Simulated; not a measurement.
**MoSTe/WSe2 (heterobilayer): band gap by G0W0 on LDA**

How far does one-shot GW move the LDA gap of MoSTe/WSe2 (heterobilayer)?

Program: an electronic-structure code. Level of theory: LDA, then G0W0 on it, plane waves, PAW. Results are calculated unless marked as measured.

Report form: the programs' logs are mostly left out.

**1. Set-up**

The cell holds 6 atoms: 1 Mo, 1 S, 1 Te, 1 W and 2 Se. Its edges and angles: a = 3.270 Å, b = 3.270 Å, c = 43.900 Å, α = 90.0°, β = 90.0°, γ = 120.0°. Regions: layer 1 (MoSTe), 3 atoms (1 Mo, 1 S and 1 Te); layer 2 (WSe2), 3 atoms (1 W and 2 Se). Vacuum lies along c.

The structure was relaxed with LDA. The runs that relaxed it are not among those shown. Spin-orbit coupling is left out unless a step names it. The Coulomb interaction is cut off across the vacuum.

**2. The LDA band structure**

Levels along a band path, at the cheap level, show where the edges lie and whether the meshes to come will hold them.

This step: DFT, LDA, plane waves, PAW; PAW set soft_1.

input.yaml

```yaml
crystal:
  lattice:
    - [3.2699375088, 0.0, 0.0]
    - [-1.6349687544, 2.8318489514, 0.0]
    - [0.0, 0.0, 43.9]
  atoms:
    - { symbol: Mo, position: [0.3333333333, 0.6666666667, 0.4252716979] }
    - { symbol: S, position: [0.6666666667, 0.3333333333, 0.4587684496] }
    - { symbol: Te, position: [0.6666666667, 0.3333333333, 0.3820193645] }
    - { symbol: W, position: [0.3333333333, 0.6666666667, 0.5802566344] }
    - { symbol: Se, position: [0.6666666667, 0.3333333333, 0.6179806355] }
    - { symbol: Se, position: [0.6666666667, 0.3333333333, 0.5424988879] }
  periodic: [true, true, false]
kpoints:
  mp_grid: { grid: [6, 6, 1] }
  band_path:
    path:
      - [0, 0, 0]
      - [0.5, 0, 0]
      - [0.3333333333333, 0.3333333333333, 0]
      - [0, 0, 0]
    npoints: 10
hamiltonian:
  xc: lda
  pseudopotentials: { kind: paw, paw: { folder: soft_1 }, xc_functional: pbe }
scf:
  occupations: { method: fermi_dirac, width: 0.02 }
  n_extra_bands: 6
output:
  eigenvalues: true
  write_density: true
  write_potential: true
  elf: true
  volumetric_format: npy
```

Run with:

```
dft run input.yaml --threads 4 --pin off --max-ram 17510MiB --backend cpu --events-out ev --progress --plain --runs-dir out
```

It took 11 s on 4 threads of Arm Neoverse V2, shared host; peak memory 0.98 GiB; 44 s of CPU time.

This step gave:

```
filled bands                    : 41
gap                             : 0.5433 eV
valence top at                  : K
conduction bottom at            : k = (0.200, 0.200, 0.000)
least direct gap                : 0.6771 eV
cell height                     : 43.90 Å
thickness between outer atoms   : 10.36 Å
ionisation potential (top face) : 5.382 eV
electron affinity (top face)    : 4.839 eV
```

The gap is indirect, with the least direct gap 0.13 eV higher.

Electronic bands along the path, in eV, zero at the top of the highest nominally filled band:

```
  point  band 38  band 39  band 40  band 41  band 42  band 43  band 44  band 45
      Γ    -1.22    -1.22    -0.78    -0.09     2.15     2.15     3.08     3.08
halfway    -1.66    -1.58    -1.23    -0.91     0.80     1.74     1.86     2.31
      M    -1.40    -1.05    -0.93    -0.85     1.26     1.28     2.51     2.71
halfway    -2.63    -2.08    -0.98    -0.36     0.97     1.72     2.26     2.34
      K    -2.80    -2.25    -0.98     0.00     0.68     1.55     1.65     2.47
halfway    -2.01    -1.30    -1.00    -0.78     0.59     1.45     1.62     2.03
      Γ    -1.22    -1.22    -0.78    -0.09     2.15     2.15     3.08     3.08
```

Electrostatic potential energy in the ca plane at fractional y = 0.333, with atoms of S and Te and Se within 0.2 Å of it. With pseudopotentials it is smooth inside the atoms' cores, unlike the true potential.

Ten even steps from '0' (-40 eV) to '9' (0 eV), each cell a mean:
```
99999999999999999731126888874358999997545688
99999999999999998415613788730005999985686478
99999999999999998329941788710003899974898478
99999999999999998514513788740015999985575478
99999999999999999742137777775468999997555777
99999999999999999887778765678899999999888875
99999999999999999988888754578999999999999864
99999999999999999887778765688899999999888876
```
Columns run along c (16.0 Å, from fractional 0.22 to 0.59 of the cell; values clipped at the 3rd and 97th percentile), rows up along a (3.3 Å). Atoms in or near the plane, at fractional coordinates: S at (0.46, 0.67), Te at (0.38, 0.67), Se at (0.54, 0.67).

ELF in the ca plane at fractional y = 0.333, with atoms of S and Te and Se within 0.2 Å of it. It is the smooth field of the valence electrons, not physical close to the nuclei.

Ten even steps from '0' (0.00) to '9' (0.93), each cell a mean:
```
00000000000001468764445422378888710378877742
00000000000013688631124422585379930599645752
00000000000014788620014422671059930599513652
00000000000013688741124422586489830589746752
00000000000001357764455422368888610378877642
00000000000000013444553223224543100023455322
00000000000000000123332133212210000001122113
00000000000000023455554222235554200134555422
```
Columns run along c (16.0 Å, from fractional 0.22 to 0.59 of the cell), rows up along a (3.3 Å). Atoms in or near the plane, at fractional coordinates: S at (0.46, 0.67), Te at (0.38, 0.67), Se at (0.54, 0.67).

**3. G0W0 on the 6×6×1 mesh**

Now the one-shot GW correction: screening in the RPA, then the self-energy of the levels asked for. This step takes PAW set soft_1 files.

This step: G0W0 on LDA, plane waves, PAW; PAW set soft_1.

input.yaml, the sections that differ from step 2:

```yaml
kpoints:
  mp_grid: { grid: [6, 6, 1] }
scf:
  occupations: { method: fixed }
  convergence: { dr2_threshold: 1.0e-10 }
gw:
  n_empty_bands: 599
  ecut_chi: 75.0
  qp_bands: [v2, c2]
  qp_kpoints: band_edges
  screening: { model: contour_deformation }
# crystal, hamiltonian: as in step 2
# output: removed
```

It took 11 min on 4 threads; peak memory 7.4 GiB; 43 min of CPU time.

Numbers from this step:

```yaml
bands_summed: 640
plane_waves_in_the_screening_matrix: 565
q_points_in_the_mesh: 36
g0w0_gap_on_the_mesh: 1.139 eV
k_of_the_valence_top: 0.3333, 0.3333, 0
k_of_the_conduction_bottom: 0.1667, 0.1667, 0
starting_gap_on_the_mesh: 0.5873 eV
z_at_the_valence_top: 0.7368
z_at_the_conduction_bottom: 0.7322
least_direct_g0w0_gap_on_the_computed_points: 1.339 eV
```

The gap on the mesh goes from 0.59 eV to 1.14 eV, a correction of +0.55 eV. Between the two edge states, bare exchange in place of the xc potential would open the gap by 4.53 eV, and correlation takes back 3.98 eV. The start differs from the 0.54 eV found before because this mesh misses an edge.

Limits: finite bands, cutoff and mesh; coarse mesh for a sheet; no spin-orbit coupling. v1 is the top filled band, c1 the lowest empty one. The levels before and after the correction (eV, zero at the valence-band top of each column):

|  | conduction bottom | valence top |
| --- | --- | --- |
| Kohn-Sham | 0.59 | 0.00 |
| G0W0 | 1.14 | 0.00 |

```
                        level  occupation  energy (eV)
Kohn-Sham  (0.167 0.167 0) v2           2       -0.995
Kohn-Sham  (0.167 0.167 0) v1           2       -0.784
Kohn-Sham  (0.167 0.167 0) c1           0        0.587
Kohn-Sham  (0.167 0.167 0) c2           0        1.448
Kohn-Sham  (0.333 0.333 0) v2           2       -0.977
Kohn-Sham  (0.333 0.333 0) v1           2        0.000
Kohn-Sham  (0.333 0.333 0) c1           0        0.677
Kohn-Sham  (0.333 0.333 0) c2           0        1.548
     G0W0  (0.167 0.167 0) v2           2       -1.083
     G0W0  (0.167 0.167 0) v1           2       -0.815
     G0W0  (0.167 0.167 0) c1           0        1.139
     G0W0  (0.167 0.167 0) c2           0        2.049
     G0W0  (0.333 0.333 0) v2           2       -0.873
     G0W0  (0.333 0.333 0) v1           2        0.000
     G0W0  (0.333 0.333 0) c1           0        1.339
     G0W0  (0.333 0.333 0) c2           0        2.123
```

How the two edges are built up, in eV (the quasiparticle level is the starting level plus Σx plus Σc less Vxc):

```
 run               edge  start      Σx     Σc     Vxc     Z     QP
G0W0        valence top  -4.72  -18.55   0.48  -18.24  0.74  -4.55
G0W0  conduction bottom  -4.13  -13.54  -3.50  -17.76  0.73  -3.41
```

The mesh misses an edge: the LDA gap is 0.59 eV on it and 0.54 eV over path and its own mesh together. Taking the shift of +0.55 eV as rigid gives 1.10 eV for the zone.

**4. What spin-orbit coupling does to the gap**

The many-body steps leave out spin-orbit coupling, so its effect is taken from a two-component run, with twice the bands.

This step: DFT, LDA with spin-orbit coupling, plane waves, PAW; PAW set soft_1.

Changes to input.yaml since step 3:

```diff
@@ -15,13 +15,23 @@
   mp_grid: { grid: [6, 6, 1] }
+  band_path:
+    path:
+      - [0.0, 0.0, 0.0]
+      - [0.5, 0.0, 0.0]
+      - [0.3333333333, 0.3333333333, 0.0]
+      - [0.2, 0.2, 0.0]
+    npoints: 1
 hamiltonian:
   xc: lda
-  pseudopotentials: { kind: paw, paw: { folder: soft_1 }, xc_functional: pbe }
+  pseudopotentials: { kind: paw_fr, paw: { folder: soft_1 }, xc_functional: pbe }
 scf:
-  occupations: { method: fixed }
-  convergence: { dr2_threshold: 1.0e-10 }
-gw:
-  n_empty_bands: 599
-  ecut_chi: 75.0
-  qp_bands: [v2, c2]
-  qp_kpoints: band_edges
-  screening: { model: contour_deformation }
+  occupations: { method: fermi_dirac, width: 0.02 }
+  n_extra_bands: 12
+magnetization:
+  noncollinear: true
+  spin_orbit: true
+output:
+  eigenvalues: true
+  write_density: true
+  write_potential: true
+  elf: true
+  volumetric_format: npy
```

The job ended after 47 s (4 threads; peak memory 2.9 GiB; 3.1 min of CPU time).

Numbers from this step:

```
gap                             : 0.2937 eV
valence top at                  : K
conduction bottom at            : k = (0.200, 0.200, 0.000)
least direct gap                : 0.4195 eV
cell height                     : 43.90 Å
thickness between outer atoms   : 10.36 Å
ionisation potential (top face) : 5.133 eV
electron affinity (top face)    : 4.840 eV
```

The gap stands −0.25 eV against LDA.

With spin-orbit coupling the LDA gap goes from 0.543 eV to 0.294 eV, a change of −0.250 eV, read at the same corners and edge points and on the mesh. Added to the G0W0 gap, 1.095 eV (1.139 eV on the mesh, less 0.044 eV for edges off it), it gives 0.845 eV.

**5. Summary of results**

| Quantity | Value |
| --- | --- |
| LDA gap | 0.54 eV, indirect |
| G0W0 gap on the mesh | 1.14 eV, from k = (0.333, 0.333, 0.000) to k = (0.167, 0.167, 0.000) |
| G0W0 gap over the zone (rigid shift) | 1.10 eV |
| with the spin-orbit change | 0.85 eV |
| GW settings | 6×6×1 mesh, 599 empty bands, screening to 75 eV, PAW set soft_1 files |
| known limits | not at the basis limit; coarse mesh for a sheet |

In words: G0W0 changes the gap by +0.55 eV, from 0.59 eV to 1.14 eV on the mesh: the valence edge shifts by +0.17 eV and the conduction edge by +0.72 eV on the run's own scale; in a sheet such absolute shifts are far from their band limit. Z is 0.74 and 0.73 at the edges, as usual for well-defined quasiparticles. The GW step took 11 min, about 57 times the 11 s of the LDA step. The run is at finite bands, cutoff and mesh; with a second rung (283 bands and 41 eV gave 1.12 eV, 640 bands and 75 eV 1.14 eV), a line in one over the bands estimates the limit at 1.15 eV on this mesh. The mesh in the plane is coarse for a sheet; gap and any exciton binding can still move on denser ones.

[Paths, hosts, dates, memory and timing lines, banners, echoed tables and standing remarks are left out of the program output.]

[Logs are printed without paths, hosts, clocks, repeated set-up lines and the standing remarks that a program may print on its own settings, such as how far it seeks lower states.]

[Runs of the session that timed out or met a known fault of the program may be left out.]

[Cells called generated may have been cut or substituted from an entry of the Crystallography Open Database or the Materials Project.]

[Hosts, paths, dates, database ids (printed as entryN), source tags and the programs' standing remarks are cut or masked in the printed files.]
